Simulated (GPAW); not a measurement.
# Calculated records

```
! title: Work function of B/Pd(111) at several levels
! method: GPAW, PAW setups; slab in vacuum (and 2 further levels or steps)
! program: GPAW 26.7.0
! settings of one run: mode pw, cutoff 500 eV, PBE, k mesh (13, 13), fermi-dirac smearing, smearing width 0.1 eV, nbands 200, dipole on, probe 4.8 Å
! cost: 10 runs, 1.9 h in all on 1 thread of Arm Neoverse V1, shared host (the runs of this entry)
! notes: The in-plane lattice was kept as typed, which isn’t the functional’s own and leaves some strain; spin-orbit coupling and temperature are left out.
! work function, upper and lower face: 4.877 and 5.239 eV
! dipole along the normal: 0.0130 e Å
CELL_PARAMETERS angstrom
2.75065 0.00000 0.00000
1.37532 2.38213 0.00000
0.00000 0.00000 22.30321
ATOMIC_POSITIONS crystal
Pd 0.00000 0.00000 0.31386
Pd 0.33333 0.33333 0.41455
Pd 0.66667 0.66667 0.51832
Pd 0.00000 0.00000 0.62620
B 0.66667 0.66667 0.68488
```

[Logs are printed without paths, hosts, clocks, repeated set-up lines and the standing remarks that a program may print on its own settings, such as how far it seeks lower states.]

[Hosts, paths, dates, database ids (printed as entryN), source tags and the programs' standing remarks are cut or masked in the printed files.]
